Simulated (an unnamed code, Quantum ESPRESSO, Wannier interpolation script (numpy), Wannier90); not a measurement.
# free-standing triangular Cr monolayer, spacing 2.867 A: anomalous Hall and Nernst conductivities from Wannier functions, part 3 of 3

Aim: the intrinsic anomalous Hall and Nernst conductivities of free-standing triangular Cr monolayer, spacing 2.867 A, and how far they are converged.

Quantum ESPRESSO and Wannier90; PBEsol, plane waves, spinors with spin–orbit coupling; Wannier interpolation.

So far. Step 2 (SCF on spinors): The run ends ferromagnetic, in the typed pattern.

### Step 9. Interpolation on dense meshes

Level of this step: Wannier interpolation of PBEsol plane-wave DFT on spinors with spin-orbit coupling, PseudoDojo norm-conserving fully relativistic potentials; rigid bands, intrinsic parts; majority spin along the axis (Wannier interpolation script (numpy)).

The Berry curvature peaks sharply where spin–orbit coupling splits states near the Fermi energy, so the sum is repeated on finer meshes, and a temperature smooths the occupation step.

A script takes Wannier90's subspace and gauge as they are, with no iterations of its own, and reads the exact spin matrices. Pairs of states closer than 0.02 eV are damped in the spin and orbital sums (the key broadening serves the optics alone). Meshes are rounded to multiples of the Wannier mesh, and the results are averaged over the point group, which imposes its zeros and equalities. The key l_leaves_out drops the listed p shells from the orbital operator. The cell holds 14.0 Å along the normal, vacuum included. Logs give S/cm of that cell; tables and results give the sheet's conductance, and components with a current or field along the normal have no meaning. The axis is that of the majority spin, which the programs print as a positive magnetization.

File berry.in:

```
seed = w
model = wannier90
reduce_mesh = true
fermi_energy = -1.27791
temperature = 200
threads = 2
electrons = 6
moments = -0.000 0.000 3.849
meshes = 66 66 1  138 138 1  210 210 1
outer_window = -6.72 26.54
frozen_window = -6.72 1.72
l_leaves_out = 2  # p shells of the metals
broadening = 0.2
plane = -0.5 -0.5 -0.0  1 0 0  0 1 0
plane_points = 61
node_window = 0.2
node_mesh = 14
```

On the command line:

```console
$ python berry.py berry.in
```

Log:

```text
Wannier interpolation of Berry-phase quantities

 bands 81, functions 18, k-points 36 (6 6 1), neighbours 8
 states in the outer window: 57 to 80; frozen: 9 to 12
 subspace: Omega_I = 16.9612 A^2 [...]; least singular value of the projections 2.11e-01; [...]; share on the trial orbitals 0.9756
 total spread 28.9129 A^2
   n      centre (A)                     spread (A^2)
   1    0.0000    0.0000    7.0000     2.3069
   2    0.0000    0.0000    7.0000     2.3936
   3    0.0000    0.0000    7.0000     3.2755
   4    0.0000    0.0000    7.0000     2.7150
   5    0.0000    0.0000    7.0000     2.5030
   6    0.0000    0.0000    7.0000     2.6363
[...]
sums are averaged over 24 operations of the point group (12 with time reversal)
 Fermi level of the model for 6 electrons at 200 K: -1.3054 eV (-28 meV from the typed one)
 model ready after 1 s

 anomalous Hall conductivity at the Fermi level (S/cm)
   mesh            T = 0: yz          zx          xy    |  T: yz          zx          xy       seconds   points summed
   66   66    1          0.0         0.0       -80.8  |         0.0         0.0       -87.2       1.1      4356
  138  138    1          0.0         0.0       -83.5  |         0.0         0.0       -89.1       0.5      2016
  210  210    1          0.0         0.0       -80.4  |         0.0         0.0       -87.1       1.1      4320
 mesh 66 66 1: spin Hall z:xy x:yz y:zx      41.5       0.8       0.6; orbital     499.6     -85.3     122.1; Nernst   0.000   0.000  -0.432
 mesh 138 138 1: spin Hall z:xy x:yz y:zx      41.6       0.8       0.6; orbital     497.8     -85.4     121.4; Nernst   0.000   0.000  -0.524
 mesh 210 210 1: spin Hall z:xy x:yz y:zx      41.0       0.8       0.6; orbital     498.4     -85.4     121.4; Nernst   0.000   0.000  -0.463
 largest part removed by the averaging on the shifted mesh 66 66 1 (noise of model and mesh): ahc 0, shc 0, ohc 4

 at the Fermi level, T = 200 K: states below 6.000, density of states 0.914 /eV a cell
 anomalous Nernst conductivity yz zx xy (A/(m K)):     0.000     0.000    -0.463
 plasma energies xx yy zz (eV):    2.884    2.884    0.000
 spin moment of the model (muB):    0.000    0.000    4.554
 orbital moment about the atoms (muB):   0.0000   0.0000  -0.0198
 spin Hall conductivity ((hbar/e) S/cm); rows current, columns field
   x         0.0        0.0        0.0
             0.0        0.0        0.8
             0.0       -0.6        0.0
   y         0.0        0.0       -0.8
             0.0        0.0        0.0
             0.6        0.0        0.0
   z         0.0       41.0        0.0
           -41.0        0.0        0.0
             0.0        0.0        0.0
 orbital (atom-centred) Hall conductivity ((hbar/e) S/cm); rows current, columns field
   x         0.0        0.0        0.0
             0.0        0.0      -85.4
             0.0     -121.4        0.0
   y         0.0        0.0       85.4
             0.0        0.0        0.0
           121.4        0.0        0.0
   z         0.0      498.4        0.0
          -498.4        0.0        0.0
             0.0        0.0        0.0
[...]
curvature map on 61 x 61 points: largest |Omega| x y z (A^2)        0.0        0.0       86.5

 touching points of neighbouring bands within 0.2 eV: 2 found (0 s; the search isn't exhaustive)
    k (fractional)              lower band  E-EF (eV)  Chern number
   0.0803   0.4614   0.0000        5      -0.121 line or unresolved
   0.4613   0.0803   0.0000        5      -0.121 line or unresolved

 done after 4 s
```

It took 4.8 s on 2 threads of Arm Neoverse V2, shared host; peak memory 0.2 GiB; 7.6 s of CPU time.

Counting electrons on the dense mesh moves the Fermi energy by -28 meV from the typed one; the mesh and smearing of the self-consistent run and the miss of the model all enter. All sums of the script use the moved value.

The model follows the run's bands within 1.5 eV of the Fermi energy to 18 meV r.m.s. and 118 meV at worst, inside the 50 and 400 meV that were set as limits.

On the meshes from coarse to fine the Hall conductance at 200 K reads -0.315, -0.322 and -0.315 e²/h. The last step changes it by about 2 %, so at the Fermi energy the sum has settled for this model.

On the meshes from coarse to fine the spin Hall component z:xy at 200 K reads 0.150, 0.150 and 0.148 (hbar/e) e²/h. The last step changes it by about 1 %, so at the Fermi energy the sum has settled for this model.

T = 200 K, mesh [210, 210, 1]. Table of anomalous Hall conductivity, xy by shift of the Fermi energy, zero at the neutral filling:

| shift of the Fermi energy (eV) | anomalous Hall conductivity, xy (e²/h) |
| --- | --- |
| -1.50 | 0.104 |
| -1.40 | 1.08 |
| -1.35 | 1.29 |
| -1.25 | 0.696 |
| -1.20 | 0.954 |
| -1.10 | 0.454 |
| -1.00 | 0.176 |
| -0.95 | 0.125 |
| -0.85 | 0.066 |
| -0.75 | 0.066 |
| -0.70 | 0.136 |
| -0.60 | -0.1 |
| -0.55 | -0.468 |
| -0.45 | -0.277 |
| -0.35 | -0.117 |
| -0.30 | -0.119 |
| -0.20 | -0.228 |
| -0.10 | -0.892 |
| -0.05 | -0.619 |
| 0.00 | -0.315 |
| 0.05 | -0.223 |
| 0.10 | -0.195 |
| 0.20 | -0.202 |
| 0.30 | -0.284 |
| 0.35 | -0.422 |
| 0.45 | -1.60 |
| 0.55 | -0.471 |
| 0.60 | -0.287 |
| 0.70 | -0.173 |
| 0.75 | -0.168 |
| 0.85 | -0.452 |
| 0.95 | -0.067 |
| 1.00 | 0.126 |
| 1.10 | 0.059 |
| 1.20 | -0.026 |
| 1.25 | -0.027 |
| 1.35 | -0.05 |
| 1.40 | -0.137 |
| 1.50 | -0.239 |

T = 200 K, mesh [210, 210, 1]. Table of anomalous Nernst conductivity, xy by shift of the Fermi energy, zero at the neutral filling:

shift of the Fermi energy (eV), anomalous Nernst conductivity, xy (nA/K) and a bar from the least value:
```
    -1.50      -0.67 ##############
    -1.40      -3.51 
    -1.35       2.37 ##############################
    -1.25      -0.91 #############
    -1.20      -0.27 #################
    -1.10       1.04 #######################
    -1.00       0.26 ###################
    -0.95       0.16 ###################
    -0.85       0.08 ##################
    -0.75      -0.17 #################
    -0.70      -0.04 ##################
    -0.60       0.78 ######################
    -0.55       1.67 ##########################
    -0.45      -0.71 ##############
    -0.35      -0.09 #################
    -0.30       0.08 ##################
    -0.20       0.49 ####################
    -0.10       0.54 #####################
    -0.05      -1.48 ##########
     0.00      -0.65 ###############
     0.05      -0.20 #################
     0.10      -0.06 ##################
     0.20       0.07 ##################
     0.30       0.34 ####################
     0.35       0.96 #######################
     0.45       0.63 #####################
     0.55      -1.25 ############
     0.60      -0.46 ################
     0.70      -0.08 ##################
     0.75       0.09 ##################
     0.85       0.22 ###################
     0.95      -0.57 ###############
     1.00      -1.10 ############
     1.10       0.71 ######################
     1.20       0.01 ##################
     1.25       0.01 ##################
     1.35       0.16 ###################
     1.40       0.49 ####################
     1.50       0.11 ##################
```

Bands and moments of 0 K. Table of anomalous Nernst conductivity, xy by T:

```csv
T (K),"anomalous Nernst conductivity, xy (nA/K)"
50,-0.078
100,-0.224
150,-0.423
200,-0.648
300,-0.98
400,-1.08
500,-1.03
```

T = 200 K, mesh [210, 210, 1]. Spin Hall conductivity, z:xy against shift of the Fermi energy, zero at the neutral filling:

```csv
shift of the Fermi energy (eV),"spin Hall conductivity, z:xy ((hbar/e) e²/h)"
-1.50,-0.097
-1.35,-0.482
-1.20,-0.463
-1.05,-0.131
-0.95,-0.062
-0.80,-0.026
-0.65,-0.016
-0.50,0.009
-0.35,0.027
-0.20,0.107
-0.05,0.264
0.00,0.148
0.05,0.107
0.20,0.096
0.35,0.198
0.50,0.446
0.65,0.078
0.80,-0.035
0.95,-0.004
1.05,0.113
1.20,0.007
1.35,0.016
1.50,0.07
```

Sign(Ω) log10(1 + |Ω|/Å²), Ω along z of the filled states over k along [1.0, 0.0, 0.0] and k along [0.0, 1.0, 0.0].

Ten even steps from '_' (0.00) to '@' (1.35), each cell a mean:
```
____________________________________________________________
______::__________________....______________________________
____::--..________________..::--..__________________________
______....____________________..____________________________
____________________________________________________________
____________________________________________________________
____________________________________________________________
____________________________________________________________
__________________________..________________________________
________________________..----::____________________________
____::::________________::++@@##--..______________..--______
______--..______________..--##@@++::________________::::____
____________________________::----..________________________
________________________________..__________________________
____________________________________________________________
____________________________________________________________
____________________________________________________________
____________________________________________________________
____________________________..____________________....______
__________________________..--::..________________..--::____
______________________________....__________________::______
____________________________________________________________
```
Columns: k along [1.0, 0.0, 0.0] from -0.5 to 0.5; rows upwards: k along [0.0, 1.0, 0.0] from -0.5 to 0.5.

### Step 10. Spin Hall conductivity by postw90

postw90 gives one component by its own formula, as a check of size and sign.

File w.win:

```
(the same file with)
berry = true
berry_task = shc
shc_method = qiao
berry_kmesh = 66 66 1
shc_alpha = 1
shc_beta = 2
shc_gamma = 3
kubo_adpt_smr = false
kubo_smr_fixed_en_width = 0.02
fermi_energy_min = -2.2779
fermi_energy_max = -0.2779
fermi_energy_step = 0.1
```

On the command line:

```console
$ OMP_NUM_THREADS=1 mpirun -n 2 postw90.x w > shc.out
```

Log:

```text
[excerpt: banners, tables of k-points and intermediate centres left out]
                                    SYSTEM
                                    ------
                              Lattice Vectors (Ang)
                    a_1     2.867000   0.000000   0.000000
                    a_2    -1.433500   2.482895   0.000000
                    a_3     0.000000   0.000000  14.000000
                   Unit Cell Volume:      99.65844  (Ang^3)
                        Reciprocal-Space Vectors (Ang^-1)
                    b_1     2.191554   1.265294  -0.000000
                    b_2     0.000000   2.530588   0.000000
                    b_3     0.000000  -0.000000   0.448799
 *----------------------------------------------------------------------------*
 |   Site       Fractional Coordinate          Cartesian Coordinate (Ang)     |
 +----------------------------------------------------------------------------+
 | cr   1   0.00000   0.00000   0.50000   |    0.00000   0.00000   7.00000    |
 *----------------------------------------------------------------------------*
 *-------------------------------- POSTW90 -----------------------------------*
 |  Number of Wannier Functions               :                18             |
 |  Number of electrons per state             :                 1             |
 |  Scissor shift applied to conduction bands :             0.000             |
 |  Number of valence bands                   :       not defined             |
 |  Fermi energy     :      21 steps from   -2.278 to   -0.278 eV             |
 |  Output verbosity (1=low, 5=high)          :                 1             |
 |  Timing Level (1=low, 5=high)              :                 1             |
 |  Optimisation (0=memory, 3=speed)          :                 3             |
[... cut ...]
 | Completeness relation is fully satisfied [Eq. (B1), PRB 56, 12847 (1997)]  |
 +----------------------------------------------------------------------------+
 |                  b_k Vectors (Ang^-1) and Weights (Ang^2)                  |
 |                  ----------------------------------------                  |
 |            No.         b_k(x)      b_k(y)      b_k(z)        w_b           |
 |            ---        --------------------------------     --------        |
 +----------------------------------------------------------------------------+
 |                           b_k Directions (Ang^-1)                          |
 |                           -----------------------                          |
 |            No.           x           y           z                         |
 |            ---        --------------------------------                     |
 +----------------------------------------------------------------------------+
 Reading restart information from file w.chk :
 written on   at 22:24:24 ... done
 Reading overlaps from w.mmn in get_AA_R
 Computed and read Wannier centres different. This can happen for guiding_centres=T
 Reading spin matrices from w.spn in get_SS_R : Created
 Reading spin matrices from w.spn in get_SHC_R : Created
 Reading overlaps from w.mmn in get_SHC_R
 Properties calculated in module  b e r r y
   * Spin Hall Conductivity
     Qiao's SHC (Phys.Rev.B 98.214402)
     Fermi energy scan
 Calculation started
 Interpolation grid: 66 66 1
 Using fixed smearing
       fixed smearing width    0.020 eV
 Output data files related to Spin Hall conductivity:
   * w-shc-fermiscan.dat
 All done: postw90 exiting
```

T = 0 K, mesh [66, 66, 1]. Table of spin Hall conductivity, z:xy by shift of the Fermi energy, zero at the Fermi energy typed for the model:

```
shift of the Fermi energy (eV)  spin Hall conductivity, z:xy ((hbar/e) e²/h)
                        -1.000                                        -0.068
                        -0.900                                        -0.034
                        -0.800                                        -0.018
                        -0.700                                        -0.026
                        -0.600                                         0.054
                        -0.500                                         -0.09
                        -0.400                                         0.014
                        -0.300                                         0.068
                        -0.200                                         0.137
                        -0.100                                          1.18
                         0.000                                         0.083
                         0.100                                         0.085
                         0.200                                         0.078
                         0.300                                         0.137
                         0.400                                         0.089
                         0.500                                         0.213
                         0.600                                         0.074
                         0.700                                         0.049
                         0.800                                         -0.01
                         0.900                                        -0.023
                         1.000                                         0.052
```

The scan is centred on the Fermi energy typed for the model. At zero temperature and on this coarse mesh it is a rough check: at zero shift it gives 0.083 against 0.148 from the script's dense sum, whose Fermi energy is moved by -28 meV.

### Step 11. Size in conductance quanta

The log gives -87.1 S/cm for a cell 14.00 Å high. A sheet's conductance is that value times the height: -87.1 S/cm × 14.00×10⁻⁸ cm = -1.220×10⁻⁵ S. One quantum is e²/h = 3.874×10⁻⁵ S, so the sheet carries -0.315 e²/h, whatever the vacuum.

### Step 12. What came out

```yaml
state: ferromagnetic
anomalous_hall_conductivity_at_200_k_sigma_xy: -0.315 e²/h
anomalous_nernst_conductivity_at_200_k_alpha_xy: -0.648 nA/K
spin_hall_conductivity_z_xy_spin_current_field_at_200_k: 0.148 (hbar/e) e²/h
wannier_functions: 18, miss along the path 18 meV r.m.s. near the Fermi energy
```

What this shows: At 200 K the intrinsic Hall conductivity of the sheet is -0.315 e²/h. The spin Hall conductivity z:xy is 0.148 (hbar/e) e²/h. A shift of the Fermi energy by ±0.1 eV moves the largest component between -0.892 and -0.195 e²/h, so doping, disorder or another functional can change it much. The curvature on the map reaches about 87 Å². In the results only the spin Hall component with the spin along the moments is given; where spin–orbit splittings are small, it also hangs on the damping of close pairs (0.02 eV here). Only the intrinsic part is computed; wherever there are carriers, scattering adds side-jump and skew parts of either sign. The typed magnetic state was kept; it was not shown to be the lowest, and a real sample may order otherwise. The atoms were not relaxed.

[Logs and program files are shortened in this print: banners, set-up blocks, solver, clock and traceback lines can be left out without a mark of their own.]

[Logs are printed without paths, hosts, clocks, repeated set-up lines and the standing remarks that a program may print on its own settings, such as how far it seeks lower states.]

[Hosts, paths, dates, database ids (printed as entryN), source tags and the programs' standing remarks are cut or masked in the printed files.]

[Where a cell is said to come from a database of computed structures, the database is the Materials Project.]

[Lattice constants of own cells that a recipe calls measured were typed without a cited source.]

[This study's Quantum ESPRESSO runs used version 7.5.]
